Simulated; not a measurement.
# The gap of InP (F-43m): a ladder of methods and an error budget

The study climbs from cheap functionals to G0W0 on InP (F-43m) and then asks what each convergence step is worth.

Method: density functionals, hybrids, G0W0, plane waves, PAW.

## Step 1: The starting structure

It takes space group F-43m (No. 216, cubic). Conventional cell: a = 5.869 Å, b = 5.869 Å, c = 5.869 Å, α = 90.00°, β = 90.00°, γ = 90.00°. Nearest to In lie 4 P at 2.54 Å. Nearest to P lie 4 In at 2.54 Å. Farther neighbours are not listed.

The cell and positions come from the Crystallography Open Database and are kept as given unless a step says otherwise.

## Step 2: PBE bands

The cheap functional maps the bands first; the places of the edges decide which points the dearer methods must see.

This step: DFT, PBE, plane waves, PAW; PAW set soft_1.

input.yaml

```yaml
crystal:
  lattice:
    - [0.0, 2.93435, 2.93435]
    - [2.93435, 0.0, 2.93435]
    - [2.93435, 2.93435, 0.0]
  atoms:
    - { symbol: In, position: [0.0, 0.0, 0.0] }
    - { symbol: P, position: [0.25, 0.25, 0.25] }
kpoints:
  mp_grid: { grid: [8, 8, 8] }
  band_path:
    path:
      - [[0.0, 0.0, 0.0], [-0.5, -0.5, 0.0], [-0.375, -0.375, 0.25]]
      - [[-0.375, 0.0, 0.375], [0.0, 0.0, 0.0], [0.0, 0.0, 0.5], [-0.5, -0.25, 0.25], [-0.5, -0.5, 0.0]]
    npoints: 10
hamiltonian:
  xc: pbe
  pseudopotentials: { kind: paw, paw: { folder: soft_1 } }
scf:
  occupations: { method: fermi_dirac, width: 0.02 }
  n_extra_bands: 4
output:
  eigenvalues: true
  write_density: true
  write_potential: true
  elf: true
  volumetric_format: npy
```

On the command line:

```console
$ dft run input.yaml --threads 3 --pin off --max-ram 92160MiB --backend cuda --events-out ev --progress --plain --runs-dir out --devices 1 --max-vram 13GiB
```

Numbers of over 12 decimals in the logs are rounded to 6 here.

The log of the run:

```text
scf.n_extra_bands = 4 over 9 filled bands (N_el = 18.0): the run solves 13 bands
GPUs: using 1 of 1 available (devices: 1).
Engine: dft, x86_64-unknown-linux-gnu
Pseudopotentials: kind: paw
Pseudopotential: In, paw, valence charge 13, recommended cutoff 420 eV (normal), soft_1/In.paw
Pseudopotential: P, paw, valence charge 5, recommended cutoff 420 eV (normal), soft_1/P.paw
Functional definition: PBE
  parameter kappa = 0.804
  parameter beta = 0.066725
  exchange = pbe_x(kappa = kappa, mu = beta*pi^2/3)
  correlation = pbe_c(beta = beta)
device memory: the entry about to start is reckoned to put 0.7 GiB on a device that reports 31.8 GiB free (of which the cap on the GPU budget leaves the run 13.0 GiB)
GPU FFT provider: cuFFT
GPU libraries: cuBLAS 13.8.2, cuFFT 12.4.0, cuSOLVER 12.3.4
Crystal: 2 atoms, lattice volume = 50.532 Å³
Basis set: ecut = 420 eV, 965 PW (Γ)
Bands: 13, of which v1, the nominal top of the filled ones, is band 9 counted from 1 (8 counted from 0)
Symmetry: 24 space group operations
Space group: F-43m (ITA 216), of the structure as read, at distance tolerance 3.7e-5 Å
k-points: 29 of 512 (time reversal used)
Non-local potential: In, projectors of the file, l = 0: 2, l = 1: 2, l = 2: 2, l = 3: 1
Non-local potential: P, projectors of the file, l = 0: 2, l = 1: 2, l = 2: 1
PAW form: soft (Blöchl's): semilocal exchange-correlation on the pseudo side does not see the compensation charge
PAW one-centre angular grid: In, 590 points (default); XC on 64 Gauss nodes
PAW one-centre angular grid: P, 110 points (default); XC on 64 Gauss nodes
Initial density: superposition of atomic densities (chi_scale 0.1, normalization cell, long waves kept (reshape's long-wave potential 0.00 eV rms))
Initial wavefunctions: pseudopotential atomic-orbital guess
GPU buffer pool allocated for 27000 grid points (all kernels)
GPU transforms: local potential and band sums: pruned to the plane-wave sphere, on 27×27×27
Functional: x = pbe(κ = 0.804, μ = 0.219515), c = pbe(β = 0.066725)
SCF iter   1: F=—  HF=-6354.278631 eV  |F-HF|=—  |Δ(HF+E_count)|=         —  Δρ=3.46e-2  dr2=8.74e-1  ethr=3.10e-3  ⟨swp⟩=7.2  Hψ=2740  notcnv=0
preconditioner: auto → none  [insulator: Δε(μ)=0.973 eV  Ē_g=14.482 eV  σ=0.020 eV  W_gap=1.00  n_scr=14 (ndim 8)  ℏωp=22.2 eV  f_vac=0.000  D(μ)=0.00/eV (n_scr^D=0)  ε∞_Penn≈3.3]
SCF iter   2: F=—  HF=-6354.061172 eV  |F-HF|=—  |Δ(HF+E_count)|=   2.17e-1  Δρ=1.58e-2  dr2=8.89e-2  ethr=3.10e-3  ⟨swp⟩=3.2  Hψ=917  notcnv=0
SCF iter   3: F=—  HF=-6354.052653 eV  |F-HF|=—  |Δ(HF+E_count)|=   8.52e-3  Δρ=6.40e-3  dr2=1.46e-2  ethr=4.94e-4  ⟨swp⟩=2.8  Hψ=664  notcnv=0
SCF iter   4: F=—  HF=-6354.053033 eV  |F-HF|=—  |Δ(HF+E_count)|=   3.80e-4  Δρ=1.05e-3  dr2=3.80e-4  ethr=8.09e-5  ⟨swp⟩=3.5  Hψ=770  notcnv=0
SCF iter   5: F=—  HF=-6354.052821 eV  |F-HF|=—  |Δ(HF+E_count)|=   2.12e-4  Δρ=2.43e-4  dr2=1.39e-5  ethr=2.11e-6  ⟨swp⟩=2.0  Hψ=664  notcnv=0
SCF iter   6: F=—  HF=-6354.052871 eV  |F-HF|=—  |Δ(HF+E_count)|=   5.06e-5  Δρ=3.46e-5  dr2=3.92e-7  ethr=7.71e-8  ⟨swp⟩=3.0  Hψ=642  notcnv=0
SCF iter   7: F=-6354.052871 eV  HF=-6354.052871 eV  |F-HF|=6.30e-9  |Δ(HF+E_count)|=   1.35e-7  Δρ=3.75e-6  dr2=4.60e-9  ethr=5.56e-10  ⟨swp⟩=5.2  Hψ=1677  notcnv=0
SCF 1 converged in 7 iterations: F = -6354.052871 eV  dr2 = 4.60e-9
[...]
device memory: the entry about to start is reckoned to put 0.8 GiB on a device that reports 33.1 GiB free (of which the cap on the GPU budget leaves the run 13.0 GiB)
NSCF: frozen V_eff on 62 k-points, pencils in batches of 32, up to order 60
SCF converged after 7 iterations
Free energy (F): -6354.052871 eV
Harris-Foulkes:  -6354.052871 eV  (|F-HF|=6.30e-9)
Internal energy: -6354.052871 eV  (E = F + TS)
E sigma→0 (E₀):  -6354.052871 eV
Fermi energy:    7.337387 eV
--- Per-component energies (eV) ---
  E_band       = -52.191001
  E_kinetic    = 287.740567
  E_local      = -1333.484618  (includes V_loc(G=0)·N_el)
  E_nonlocal   = 359.652999
  E_hartree    = 535.119735
  E_xc         = -215.482153
  E_vxc        = -150.000808  (∫ρ·V_xc dr)
  E_paw        = -4768.492889  (= ΣΔE_a)
  E_vpaw       = -286.337882  (= ΣTr[D̂ρ^β])
  E_aug_tail   = 0.000148  (compensation charges beyond the density's cutoff)
  E_ewald      = -1219.106662
  E_smearing   = -0.000000  (= −TS)
  E_closure    = -0.000000  (closes the sum)
  Σ components = -6354.052871   (vs F -6354.052871, Δ=0.00e0)
--- Band table (eV; the first three rows and the last of 29) ---
  k-point 0: bands = [... 5 lower, -4.5095, 6.9803, 6.9803, 6.9803, 7.6725, 11.0695, 11.0695, 11.0695]
  k-point 1: bands = [... 5 lower, -4.3320, 5.4422, 6.7956, 6.7956, 8.6206, 11.2196, 11.3450, 11.3450]
  k-point 2: bands = [... 5 lower, -3.8367, 3.5492, 6.4268, 6.4268, 8.7666, 11.7666, 11.7666, 12.2889]
  k-point 28: bands = [... 5 lower, -2.0714, 1.3995, 4.0456, 4.0881, 11.2704, 11.3442, 12.5400, 13.1851]
```

Wall time 6.4 s (1 × NVIDIA H100 80GB HBM3 (shared by 6 runs) with 3 threads of AMD EPYC 7R13 (Zen 3), shared host); peak memory 0.9 GiB.

Numbers from this step:

```
filled bands         : 9
gap                  : 0.6922 eV
valence top at       : Γ
conduction bottom at : Γ
least direct gap     : 0.6922 eV
```

The gap is direct, at Γ.

Electronic bands along the path, in eV, zero at the top of the highest nominally filled band:

```csv
point,band 6,band 7,band 8,band 9,band 10,band 11,band 12,band 13
Γ,-11.49,0.00,0.00,0.00,0.69,4.09,4.09,4.09
halfway,-10.60,-3.33,-1.40,-1.40,2.49,3.12,6.37,6.37
X,-9.13,-5.73,-2.31,-2.31,1.77,2.27,9.18,9.56
halfway,-9.11,-5.69,-2.73,-2.21,2.05,2.87,8.37,8.68
U,-9.14,-5.59,-3.28,-1.93,2.36,4.38,7.49,7.52
jump to K,-9.14,-5.59,-3.28,-1.93,2.36,4.38,7.49,7.52
halfway,-10.51,-3.79,-1.99,-0.57,2.82,4.68,4.99,5.21
Γ,-11.49,0.00,0.00,0.00,0.69,4.09,4.09,4.09
halfway,-10.82,-3.43,-0.55,-0.55,1.79,4.79,4.79,5.31
L,-9.78,-5.71,-0.97,-0.97,1.49,4.81,4.81,7.10
halfway,-9.46,-5.52,-2.68,-1.62,3.16,4.18,5.87,7.21
W,-9.05,-5.58,-2.93,-2.89,4.29,4.36,5.56,6.20
halfway,-9.09,-5.66,-2.64,-2.63,2.69,3.10,7.64,7.72
X,-9.13,-5.73,-2.31,-2.31,1.77,2.27,9.18,9.56
```

The electronic bands as a text plot (rows in eV, shown from -8.0 to 4.1 only):

```
    3.8 |+++             +          ++++                +   +
    3.3 |   +  +        +                             ++    ++
    2.8 |    ++ ++     +   ++++++                    +       ++
    2.3 |   +  ++ +++++ +++      +++                +         +++
    1.8 |  +     +++++++            +     +++++   ++           ++
    1.3 | +                          +   +     +++
    0.8 |+                            +++
    0.3 |
   -0.2 |***                     ***********
   -0.7 | * *                  ** ** *  *   ****
   -1.2 |  * ***            ***  *  *    *      ******
   -1.7 |   *   *         **              *        ** **
   -2.2 |        *********      * **                 *  *      **
   -2.7 |    **        *     ***           *          ** ******
   -3.2 |      *        *****    *          *           **
   -3.7 |                       *
   -4.2 |       *              *             *
   -4.7 |        *           **               *
   -5.2 |         **       **                  *
   -5.7 |           *******                     *****************
   -6.2 |
   -6.7 |
   -7.2 |
   -7.7 |
         Γ           X  U|K            Γ         L        W     X
```

ELF in the ac plane of a cell with a along [110], b along [-110] and c along [001] of the cube at fractional y = 0.000, with atoms of In and P within 0.2 Å of it. It is the smooth field of the valence electrons, not physical close to the nuclei.

Values, 9 rows by 16 columns, each cell a mean:
```
0.08 0.20 0.49 0.75 0.75 0.62 0.26 0.11 0.08 0.20 0.49 0.75 0.75 0.62 0.26 0.11
0.22 0.43 0.82 0.55 0.40 0.82 0.58 0.25 0.22 0.43 0.82 0.55 0.40 0.82 0.58 0.25
0.17 0.51 0.74 0.32 0.19 0.67 0.64 0.24 0.17 0.51 0.74 0.32 0.19 0.67 0.64 0.24
0.04 0.24 0.58 0.74 0.75 0.66 0.35 0.07 0.04 0.24 0.58 0.74 0.75 0.66 0.35 0.07
0.01 0.05 0.19 0.38 0.41 0.26 0.08 0.02 0.01 0.05 0.19 0.38 0.41 0.26 0.08 0.02
0.04 0.03 0.03 0.05 0.06 0.03 0.03 0.04 0.04 0.03 0.03 0.05 0.06 0.03 0.03 0.04
0.16 0.13 0.06 0.02 0.01 0.04 0.10 0.16 0.16 0.13 0.06 0.02 0.01 0.04 0.10 0.16
0.21 0.23 0.16 0.06 0.04 0.13 0.21 0.22 0.21 0.23 0.16 0.06 0.04 0.13 0.21 0.22
0.04 0.20 0.24 0.29 0.30 0.26 0.23 0.07 0.04 0.20 0.24 0.29 0.30 0.26 0.23 0.07
```
Columns run along a (8.3 Å), rows up along c (5.9 Å), edges of the conventional cell, whose origin can differ from the input's. Atoms in or near the plane, at fractional coordinates: In at (0.50, 0.00), In at (0.00, 0.00), P at (0.75, 0.75), P at (0.25, 0.75).

Electrostatic potential energy in the ac plane of a cell with a along [110], b along [-110] and c along [001] of the cube at fractional y = 0.000, with atoms of In and P within 0.2 Å of it. With pseudopotentials it is smooth inside the atoms' cores, unlike the true potential.

Ten even steps from '0' (-40 eV) to '9' (11 eV), each cell a mean:
```
12489999842113689998621
23687667863235786568752
67873003787668861016886
99861001699999830004899
99971002799999840004899
99985225899999973247999
99998778999999998789999
99999999999999999999999
99999999999999999999999
99999999999999999999999
99999999999999999999999
99999999999999999999999
88999999998889999999988
45899999975457899999864
12589999852123799999732
11489999841112699998621
```
Columns run along a (8.3 Å; values clipped at the 3rd and 97th percentile), rows up along c (5.9 Å), edges of the conventional cell, whose origin can differ from the input's. Atoms in or near the plane, at fractional coordinates: In at (0.50, 0.00), In at (0.00, 0.00), P at (0.75, 0.75), P at (0.25, 0.75).

## Step 3: LDA

A second semilocal functional shows how much of the gap hangs on that choice alone.

This step: DFT, LDA, plane waves, PAW; PAW set soft_1.

input.yaml

```yaml
crystal:
  lattice:
    - [0.0, 2.93435, 2.93435]
    - [2.93435, 0.0, 2.93435]
    - [2.93435, 2.93435, 0.0]
  atoms:
    - { symbol: In, position: [0.0, 0.0, 0.0] }
    - { symbol: P, position: [0.25, 0.25, 0.25] }
kpoints:
  mp_grid: { grid: [8, 8, 8] }
  band_path:
    path:
      - [0.0, 0.0, 0.0]
      - [-0.5, -0.5, 0.0]
      - [-0.375, -0.375, 0.25]
      - [-0.375, 0.0, 0.375]
      - [0.0, 0.0, 0.5]
      - [-0.5, -0.25, 0.25]
    npoints: 1
hamiltonian:
  xc: lda
  pseudopotentials: { kind: paw, paw: { folder: soft_1 }, xc_functional: pbe }
scf:
  occupations: { method: fixed }
  n_extra_bands: 4
output:
  eigenvalues: true
```

The log of the run:

```text
[...]
GPUs: using 1 of 1 available (devices: 1).
[...]
GPU FFT provider: cuFFT
GPU libraries: cuBLAS 13.8.2, cuFFT 12.4.0, cuSOLVER 12.3.4
Crystal: 2 atoms, lattice volume = 50.532 Å³
Basis set: ecut = 420 eV, 965 PW (Γ)
Bands: 13, of which v1, the nominal top of the filled ones, is band 9 counted from 1 (8 counted from 0)
Symmetry: 24 space group operations
[...]
Fermi energy:    6.724988 eV
[...]
--- Band table (eV; the first three rows and the last of 29) ---
  k-point 0: bands = [... 5 lower, -4.8052, 6.7250, 6.7250, 6.7250, 7.1829, 10.6830, 10.6830, 10.6830]
  k-point 1: bands = [... 5 lower, -4.6264, 5.1083, 6.5349, 6.5349, 8.1907, 10.8217, 10.9627, 10.9627]
  k-point 2: bands = [... 5 lower, -4.1260, 3.2072, 6.1583, 6.1583, 8.3199, 11.3917, 11.3917, 11.8728]
  k-point 28: bands = [... 5 lower, -2.3192, 1.0133, 3.7370, 3.7683, 10.9028, 10.9737, 12.1165, 12.7687]
[key lines of the parts left out:]
SCF converged after 7 iterations
Free energy (F): -6183.597126 eV
```

It took 5.5 s on 1 × NVIDIA H100 80GB HBM3 (shared by 6 runs) with 3 threads; peak memory 0.85 GiB; 3.2 s of CPU time.

Numbers from this step:

```
gap                  : 0.4579 eV
valence top at       : Γ
conduction bottom at : Γ
least direct gap     : 0.4579 eV
```

The gap stands −0.23 eV against PBE.

## Step 4: PBE+SOC

Spin-orbit coupling can split or shift the edges; a non-collinear run measures by how much.

This step: DFT, PBE with spin-orbit coupling, plane waves, PAW; PAW set soft_1.

input.yaml, the sections that differ from step 3:

```yaml
hamiltonian:
  xc: pbe
  pseudopotentials: { kind: paw_fr, paw: { folder: soft_1 } }
scf:
  occupations: { method: fermi_dirac, width: 0.02 }
  n_extra_bands: 8
magnetization:
  noncollinear: true
  spin_orbit: true
# crystal, kpoints, output: as in step 3
```

The log of the run:

```text
[...]
GPUs: using 1 of 1 available (devices: 1).
[...]
non-collinear run that drives no moment, with spin-orbit: no starting moment large enough to seed its density (crystal.atoms[].spin), no starting occupations that ask for one, no magnetisation constraint and no magnetic field, so the semilocal B_xc is pinned to zero
[...]
GPU FFT provider: cuFFT
[...]
k-point 0: bands = [... 14 lower, 7.0091, 7.0091, 7.0091, 7.0091, 7.6734, 7.6734, 10.7576, 10.7576, ... 4 higher]
  k-point 1: bands = [... 14 lower, 6.7526, 6.7526, 6.8244, 6.8354, 8.6179, 8.6179, 11.0344, 11.0344, ... 4 higher]
  k-point 2: bands = [... 14 lower, 6.3734, 6.3734, 6.4629, 6.4768, 8.7631, 8.7631, 11.6190, 11.6190, ... 4 higher]
  k-point 28: bands = [... 14 lower, 3.9588, 4.0431, 4.0964, 4.1492, 11.2676, 11.2711, 11.3304, 11.3582, ... 4 higher]
[key lines of the parts left out:]
SCF converged after 7 iterations
Magnetization: |M| = 0.0000 μB,  M = (+0.0000, +0.0000, +0.0000) μB
Free energy (F): -6355.977053 eV
Fermi energy:    7.348250 eV
```

It took 7.7 s on 1 × NVIDIA H100 80GB HBM3 (shared by 6 runs) with 3 threads; peak memory 0.89 GiB.

Numbers from this step:

- gap: 0.6643 eV
- valence top at: Γ
- conduction bottom at: Γ
- least direct gap: 0.6643 eV

The gap stands −0.03 eV against PBE.

## Step 5: r2SCAN

r2SCAN sits between gradient functionals and hybrids in what it does to gaps, at little more than semilocal cost.

This step: DFT, r2SCAN, plane waves, PAW; PAW set soft_1.

input.yaml, the sections that differ from step 4:

```yaml
hamiltonian:
  xc: r2scan
  pseudopotentials: { kind: paw, paw: { folder: soft_1 } }
scf:
  occupations: { method: fixed }
  n_extra_bands: 4
# crystal, kpoints, output: as in step 4
# magnetization: removed
```

The log of the run:

```text
[...]
GPUs: using 1 of 1 available (devices: 1).
[...]
GPU FFT provider: cuFFT
GPU libraries: cuBLAS 13.8.2, cuFFT 12.4.0, cuSOLVER 12.3.4
Crystal: 2 atoms, lattice volume = 50.532 Å³
Basis set: ecut = 500 eV, 1243 PW (Γ), exchange–correlation on 128×128×128 points (64 copies of the dense FFT grid, shifted against one another)
[...]
Fermi energy:    6.802731 eV
[...]
--- Band table (eV; the first three rows and the last of 29) ---
  k-point 0: bands = [... 5 lower, -5.1692, 6.8027, 6.8027, 6.8027, 7.9404, 11.2281, 11.2281, 11.2281]
  k-point 1: bands = [... 5 lower, -4.9822, 5.3047, 6.6124, 6.6124, 8.8247, 11.3951, 11.5146, 11.5146]
  k-point 2: bands = [... 5 lower, -4.4621, 3.3232, 6.2299, 6.2299, 8.9621, 11.9475, 11.9475, 12.5412]
  k-point 28: bands = [... 5 lower, -2.6266, 1.1058, 3.7587, 3.8180, 11.3760, 11.5710, 12.8259, 13.3790]
[key lines of the parts left out:]
SCF converged after 7 iterations
Free energy (F): -6371.796164 eV
```

Wall time 7.5 s (1 × NVIDIA H100 80GB HBM3 (shared by 6 runs) with 3 threads); peak memory 0.94 GiB; 7.1 s of CPU time.

This step gave:

- gap: 1.138 eV
- valence top at: Γ
- conduction bottom at: Γ
- least direct gap: 1.138 eV

The gap stands +0.45 eV against PBE.

## Step 6: HSE06

HSE06 mixes in a quarter of exact exchange at short range. Exchange couples all pairs of k points, which makes a full band path dear, so levels are read on the mesh and at chosen points.

This step: DFT, HSE06, plane waves, PAW; PAW set soft_1.

input.yaml, as its differences from that of step 5:

```diff
@@ -9,3 +9,3 @@
 kpoints:
-  mp_grid: { grid: [8, 8, 8] }
+  mp_grid: { grid: [4, 4, 4] }
   band_path:
@@ -20,3 +20,3 @@
 hamiltonian:
-  xc: r2scan
+  xc: hse06
   pseudopotentials: { kind: paw, paw: { folder: soft_1 } }
```

The log of the run:

```text
[...]
GPUs: using 1 of 1 available (devices: 1).
[...]
davidson cushion auto → on  (no smearing: the cushion is to keep the highest requested band from converging to the state above it; pin scf.eigensolver.cushion to override)
[...]
GPU FFT provider: cuFFT
GPU libraries: cuBLAS 13.8.2, cuFFT 12.4.0, cuSOLVER 12.3.4
Crystal: 2 atoms, lattice volume = 50.532 Å³
Basis set: ecut = 420 eV, 965 PW (Γ)
[...]
Internal energy: -6358.484187 eV  (E = F + TS)
E sigma→0 (E₀):  -6358.484187 eV
Fermi energy:    6.580454 eV
[...]
--- Band table (eV; the first three rows and the last of 8) ---
  k-point 0: bands = [... 5 lower, -6.1100, 6.5805, 6.5805, 6.5805, 8.0893, 11.4944, 11.4944, 11.4944]
  k-point 1: bands = [... 5 lower, -5.3796, 2.9130, 5.9818, 5.9818, 9.1673, 12.2399, 12.2399, 12.8172]
  k-point 2: bands = [... 5 lower, -4.2493, 0.3627, 5.5262, 5.5262, 8.8461, 12.2291, 12.2291, 14.6105]
  k-point 7: bands = [... 5 lower, -3.4585, 0.5422, 3.3796, 3.4543, 11.6228, 11.9697, 13.0710, 13.6134]
[key lines of the parts left out:]
Free energy (F): -6358.484187 eV
```

The job ended after 12 s (1 × NVIDIA H100 80GB HBM3 (shared by 6 runs) with 3 threads; peak memory 1 GiB).

This step gave:

```
gap                  : 1.509 eV
valence top at       : Γ
conduction bottom at : Γ
least direct gap     : 1.509 eV
```

The gap stands +0.82 eV against PBE.

## Step 7: PBE0

PBE0 differs from HSE06 by long-range exchange, so the pair shows what that tail is worth.

This step: DFT, PBE0, plane waves, PAW; PAW set soft_1.

input.yaml, as its differences from that of step 6:

```diff
@@ -20,3 +20,3 @@
 hamiltonian:
-  xc: hse06
+  xc: pbe0
   pseudopotentials: { kind: paw, paw: { folder: soft_1 } }
```

The log of the run:

```text
[...]
GPUs: using 1 of 1 available (devices: 1).
[...]
GPU FFT provider: cuFFT
GPU libraries: cuBLAS 13.8.2, cuFFT 12.4.0, cuSOLVER 12.3.4
Crystal: 2 atoms, lattice volume = 50.532 Å³
Basis set: ecut = 420 eV, 965 PW (Γ)
Bands: 13, of which v1, the nominal top of the filled ones, is band 9 counted from 1 (8 counted from 0)
Symmetry: 24 space group operations
[...]
k-points: 8 of 64 (time reversal used)
[...]
Internal energy: -6357.966638 eV  (E = F + TS)
E sigma→0 (E₀):  -6357.966638 eV
Fermi energy:    6.227334 eV
[...]
--- Band table (eV; the first three rows and the last of 8) ---
  k-point 0: bands = [... 5 lower, -6.5488, 6.2273, 6.2273, 6.2273, 8.4003, 11.8436, 11.8436, 11.8436]
  k-point 1: bands = [... 5 lower, -5.8176, 2.5087, 5.6224, 5.6224, 9.4950, 12.5974, 12.5974, 13.1757]
  k-point 2: bands = [... 5 lower, -4.6821, -0.0780, 5.1549, 5.1549, 9.1719, 12.5864, 12.5864, 14.9611]
  k-point 7: bands = [... 5 lower, -3.8892, 0.1119, 2.9767, 3.0552, 11.9674, 12.3441, 13.4369, 13.9666]
[key lines of the parts left out:]
Free energy (F): -6357.966638 eV
```

The job ended after 13 s (1 × NVIDIA H100 80GB HBM3 (shared by 6 runs) with 3 threads; peak memory 1 GiB).

Numbers from this step:

| Property | Result |
| --- | --- |
| gap | 2.173 eV |
| valence top at | Γ |
| conduction bottom at | Γ |
| least direct gap | 2.173 eV |

The gap stands +1.48 eV against PBE.

[end of part 1 of 3]

[Paths, hosts, dates, memory and timing lines, banners, echoed tables and standing remarks are left out of the program output.]

[Logs are printed without paths, hosts, clocks, repeated set-up lines and the standing remarks that a program may print on its own settings, such as how far it seeks lower states.]

[Runs of the session that timed out or met a known fault of the program may be left out.]

[Cells called generated may have been cut or substituted from an entry of the Crystallography Open Database or the Materials Project.]

[Hosts, paths, dates, database ids (printed as entryN), source tags and the programs' standing remarks are cut or masked in the printed files.]
